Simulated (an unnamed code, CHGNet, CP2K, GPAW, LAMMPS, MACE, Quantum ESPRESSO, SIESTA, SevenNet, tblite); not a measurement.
# CP2K runs on glassy 69SiO2-19Al2O3-6SrO-6Li2O (mol %) (106 atoms), part 3 of 3

How do the settings of CP2K change the result for glassy 69SiO2-19Al2O3-6SrO-6Li2O (mol %) (106 atoms)? A plane-wave run serves as the yardstick.

Program: CP2K 2026.2; the method stands at each step. Banners, paths, timers and routine set-up lines are dropped from the logs unmarked, and long logs keep their key lines alone; longer cuts are marked.

So far. Step 6 (PBE, SZV-MOLOPT-SR, 800/50 Ry, OT DIIS): Against the first run (6.3 %), the force difference from the reference is 79 %, with 418 basis functions against 1352: the smaller basis costs accuracy. Step 7 (PBE, DZVP-MOLOPT-SR, 1120/50 Ry, OT DIIS): Against the first run (6.3 %), the force difference from the reference is 6.3 %: the change moves forces by 5.2 meV/Å r.m.s., so most of the difference comes from elsewhere.

## 8. PBE, DZVP-MOLOPT-SR, 280/50 Ry, OT DIIS

Method: Kohn-Sham DFT, PBE, GTH-PBE pseudopotentials, Gaussian and plane waves, DZVP-MOLOPT-SR-GTH, orbital transformation.

input.inp

```
&GLOBAL
  PROJECT cell
  RUN_TYPE ENERGY_FORCE
  PRINT_LEVEL LOW
&END GLOBAL
&FORCE_EVAL
  METHOD QS
  STRESS_TENSOR ANALYTICAL
  &DFT
    BASIS_SET_FILE_NAME BASIS_MOLOPT
    POTENTIAL_FILE_NAME GTH_POTENTIALS
    &MGRID
      CUTOFF 280
      REL_CUTOFF 50
    &END MGRID
    &QS
      EPS_DEFAULT 1.0E-12
    &END QS
    &SCF
      SCF_GUESS ATOMIC
      EPS_SCF 1.0E-06
      MAX_SCF 30
      &OT
        MINIMIZER DIIS
        PRECONDITIONER FULL_ALL
        ENERGY_GAP 0.001
      &END OT
      &OUTER_SCF
        EPS_SCF 1.0E-06
        MAX_SCF 8
      &END OUTER_SCF
      &PRINT
        &RESTART OFF
        &END RESTART
      &END PRINT
    &END SCF
    &XC
      &XC_FUNCTIONAL PBE
      &END XC_FUNCTIONAL
    &END XC
    &PRINT
      &MULLIKEN ON
      &END MULLIKEN
      &HIRSHFELD ON
        SHAPE_FUNCTION DENSITY
      &END HIRSHFELD
      &MO_CUBES
        NHOMO 1
        NLUMO 4
        WRITE_CUBE F
      &END MO_CUBES
    &END PRINT
  &END DFT
  &SUBSYS
    &CELL
      A 10.59320 0.00000 0.00000
      B 0.00000 10.59320 0.00000
      C 0.00000 0.00000 10.59320
    &END CELL
    &COORD
      SCALED
[... 106 atom lines left out: the same atoms as in the first run ...]
    &END COORD
    &KIND Si
      BASIS_SET DZVP-MOLOPT-SR-GTH-q4
      POTENTIAL GTH-PBE-q4
    &END KIND
    &KIND Al
      BASIS_SET DZVP-MOLOPT-SR-GTH-q3
      POTENTIAL GTH-PBE-q3
    &END KIND
    &KIND Sr
      BASIS_SET DZVP-MOLOPT-SR-GTH-q10
      POTENTIAL GTH-PBE-q10
    &END KIND
    &KIND Li
      BASIS_SET DZVP-MOLOPT-SR-GTH-q3
      POTENTIAL GTH-PBE-q3
    &END KIND
    &KIND O
      BASIS_SET DZVP-MOLOPT-SR-GTH-q6
      POTENTIAL GTH-PBE-q6
    &END KIND
  &END SUBSYS
  &PRINT
    &FORCES ON
    &END FORCES
    &STRESS_TENSOR ON
    &END STRESS_TENSOR
  &END PRINT
&END FORCE_EVAL
```

Command:

```bash
> OMP_NUM_THREADS=2 cp2k.psmp -i input.inp > output.txt
```

Numbers of over 12 decimals in the logs are rounded to 6 here.

What it wrote:

```text
CP2K| version string:                                       CP2K version 2026.2
 CP2K| Input file name                                                 input.inp
 GLOBAL| Basis set file name                                        BASIS_MOLOPT
 GLOBAL| Potential file name                                      GTH_POTENTIALS
 GLOBAL| Run type                                                   ENERGY_FORCE
 GLOBAL| Total number of message passing processes                             1
 GLOBAL| Number of threads for this process                                    2
[... lines left out ...]
 Number of electrons:                                                        552
[... lines left out ...]
  Step     Update method    Convergence         Total energy    Change
[... lines left out ...]
  Total energy:                                             -1266.343628
[... lines left out ...]
  Step     Update method    Convergence         Total energy    Change
[... lines left out ...]
  *** SCF run converged in     4 steps ***
[... lines left out ...]
  Total energy:                                             -1266.343987
[... lines left out ...]
  outer SCF loop converged in   2 iterations or   34 steps
[... lines left out ...]
 Fermi Energy [eV] :    4.603348
  Using OT eigensolver for additional unoccupied orbitals spin            1
  Lowest Eigenvalues of the unoccupied subspace spin            1
 OT| Eigensolver reached convergence in 267 iterations
       0.28527134      0.32374752      0.33155346      0.33586460
 HOMO - LUMO gap [eV] :    3.159280
 ENERGY| Total FORCE_EVAL ( QS ) energy [hartree]          -1266.343987
 FORCES| Atomic forces [hartree/bohr]
 FORCES|   Atom     x               y               z               |f|
 FORCES|      1  1.27356087E-02  2.43343270E-02 -1.96523196E-02   3.37723092E-02
 FORCES|      2  5.10693727E-02  2.16174824E-02  8.38090423E-03   5.60859691E-02
 FORCES|      3  1.82528915E-02  1.85913990E-02  2.45162085E-02   3.57750281E-02
[...]
FORCES|    105  2.13381146E-02  1.43916168E-03 -1.37005353E-02   2.53986414E-02
 FORCES|    106 -1.13169780E-02 -3.12317650E-02  1.22223508E-02   3.53960873E-02
 FORCES| Sum    -4.56212367E-02 -6.48024333E-03  2.00778514E-02
 FORCES| Total atomic force                                       5.02634152E-02
 STRESS| Analytical stress tensor [bar]
 STRESS|                        x                   y                   z
 STRESS|      x        5.90128880571E+04   2.12941379989E+04   2.14720308503E+04
 STRESS|      y        2.12941379989E+04   9.22199995224E+04  -2.16193273965E+04
 STRESS|      z        2.14720308503E+04  -2.16193273965E+04   6.06559767078E+04
 STRESS| 1/3 Trace                                             7.06296214291E+04
```

Hardware: 2 threads of Arm Neoverse V1, shared host.

Against the reference:

```
r.m.s. force component                           : 1.363 eV/Å
r.m.s. difference of force components            : 145.2 meV/Å
longest difference of force vectors              : 580.6 meV/Å
force difference over r.m.s. force               : 10.78 %
slope of forces against the reference's          : 1.006
correlation of force components                  : 0.9943
gap (highest filled to lowest empty level) : 3.159 eV
gap difference                                   : -0.1194 eV
pressure                                         : 7.063 GPa
pressure difference                              : 0.3095 GPa
energy less the same-level run's                 : -5.36 meV/atom
r.m.s. force difference from the same-level run  : 117.6 meV/Å
```

This is a coarse setting, run to see what it loses.

Against the first run (6.3 %), the force difference from the reference is 11 %: the grid matters here.

The forces add up to 2.6 eV/Å instead of zero, usually a sign of too coarse a grid.

## 9. The ladder

Differences are against the plane-wave reference, forces as r.m.s. over components; share is that over the reference's r.m.s. force, slope the least-squares factor from reference forces to these. Total energies of different programs have different zeros and aren't compared.

```tsv
run	Δ force, r.m.s. (meV/Å)	share (%)	slope	Δ pressure (GPa)	Δ gap (eV)	cores	CPU time	memory (GiB)
reference	-	-	-	-	-	8	78 s	1.6
CP2K PBE, DZVP-MOLOPT-SR, 800/50 Ry, OT DIIS	85.1	6.32	1.011	0.0236	-0.121	4	-	-
CP2K PBE, SZV-MOLOPT-SR, 800/50 Ry, TRS4 filter 1e-06, SCF 1e-06 (coarse)	1069	79.3	1.374	23.9	-	2	-	-
CP2K PBE, SZV-MOLOPT-SR, 800/50 Ry, TRS4 filter 1e-03, SCF 1e-04 (coarse)	1080	80.2	1.357	25.5	-	2	-	-
CP2K PBE, SZV-MOLOPT-SR, 800/50 Ry, TRS4 filter 1e-05, SCF 1e-06 (coarse)	1069	79.3	1.374	23.9	-	2	-	-
CP2K PBE, SZV-MOLOPT-SR, 800/50 Ry, OT DIIS (coarse)	1062	78.8	1.370	23.8	-0.933	2	-	-
CP2K PBE, DZVP-MOLOPT-SR, 1120/50 Ry, OT DIIS	84.8	6.29	1.010	0.0241	-0.121	4	-	-
CP2K PBE, DZVP-MOLOPT-SR, 280/50 Ry, OT DIIS (coarse)	145	10.8	1.006	0.309	-0.119	2	-	-
```

Rows marked coarse were listed beforehand as settings not expected to be converged; some can still land near the reference.

CPU time is summed over cores on a shared host, where runs went side by side, so it is rough. Memory under MPI is the largest rank's times the ranks.

Mean charges by element (e), by run and scheme:

```tsv
run	scheme	Si	Al	Sr	Li	O
reference	Löwdin	+1.74	+1.31	+1.88	+0.83	-0.83
CP2K PBE, DZVP-MOLOPT-SR, 800/50 Ry, OT DIIS	Mulliken	+0.79	+1.20	+1.27	+0.70	-0.56
CP2K PBE, DZVP-MOLOPT-SR, 800/50 Ry, OT DIIS	Hirshfeld	+0.53	+0.50	+0.53	+0.21	-0.30
CP2K PBE, DZVP-MOLOPT-SR, 1120/50 Ry, OT DIIS	Mulliken	+0.79	+1.20	+1.27	+0.70	-0.56
CP2K PBE, DZVP-MOLOPT-SR, 1120/50 Ry, OT DIIS	Hirshfeld	+0.53	+0.50	+0.53	+0.21	-0.30
```

The reference's Löwdin charges lack the electrons that the projection spills, 0.062 e an atom on average.

Within one program, basis, potentials and functional, energies share a zero. Each run against its twin at the usual cutoff or grid and solver:

```tsv
run	twin	Δ energy (meV/atom)	Δ force, r.m.s. (meV/Å)
CP2K PBE, SZV-MOLOPT-SR, 800/50 Ry, TRS4 filter 1e-06, SCF 1e-06	SZV-MOLOPT-SR, 800/50 Ry, OT DIIS	0.0538	10.3
CP2K PBE, SZV-MOLOPT-SR, 800/50 Ry, TRS4 filter 1e-03, SCF 1e-04	SZV-MOLOPT-SR, 800/50 Ry, OT DIIS	62.5	90.3
CP2K PBE, SZV-MOLOPT-SR, 800/50 Ry, TRS4 filter 1e-05, SCF 1e-06	SZV-MOLOPT-SR, 800/50 Ry, OT DIIS	0.0634	10.3
CP2K PBE, DZVP-MOLOPT-SR, 1120/50 Ry, OT DIIS	DZVP-MOLOPT-SR, 800/50 Ry, OT DIIS	-0.007	5.24
CP2K PBE, DZVP-MOLOPT-SR, 280/50 Ry, OT DIIS	DZVP-MOLOPT-SR, 800/50 Ry, OT DIIS	-5.36	118
```

Further runs of this program without a result: CP2K GFN1-xTB, OT DIIS (not converged).

## 10. Summary of results

```yaml
nearest_in_forces: a tie at 6.3 % of 2 runs: CP2K PBE, DZVP-MOLOPT-SR, 800/50 Ry, OT DIIS; CP2K PBE, DZVP-MOLOPT-SR, 1120/50 Ry, OT DIIS
```

The PBE runs in local orbitals, coarse settings apart, differ by 6.3 % in each run; basis, grid and potentials can all enter. Runs with settings chosen to be coarse differ by 11 % (CP2K PBE, DZVP-MOLOPT-SR, 280/50 Ry, OT DIIS) to 80 % (CP2K PBE, SZV-MOLOPT-SR, 800/50 Ry, TRS4 filter 1e-03, SCF 1e-04), their programs' other errors included. At the same functional, gaps differ from the reference's 3.28 eV by between -0.93 and -0.12 eV. In pressure, CP2K PBE, SZV-MOLOPT-SR, 800/50 Ry, TRS4 filter 1e-03, SCF 1e-04 misses by +25.5 GPa, at the same functional. Charges hang on scheme and program or settings: among these rows the mean for Sr runs from +0.53 to +1.88 e. With TRS4, tightening the sparsity filter from 1e-03 to 1e-06, and the SCF threshold with it, takes the force difference from the cubic solver from 90 to 10 meV/Å. The quench rate of 50 K/ps is many orders above laboratory rates, so the cell is likely richer in defects and strain than a real sample. The network of bonds at the start is that of the classical potential that made the cell, and needn't be the one that DFT or experiment would give. The reference's stress is far from hydrostatic: its diagonal is 5.7, 8.9, 5.7 GPa, compression counted positive. The electronic-structure runs sample only Γ, in a cell whose shortest periodic width is 11 Å.

[Also dropped from logs without a mark: logging warnings of Python, and SIESTA's first energy breakdown and zero terms.]

[Logs are printed without paths, hosts, clocks, repeated set-up lines and the standing remarks that a program may print on its own settings, such as how far it seeks lower states.]

[Hosts, paths, dates, database ids (printed as entryN), source tags and the programs' standing remarks are cut or masked in the printed files.]

[This study's Quantum ESPRESSO runs used version 7.5.]
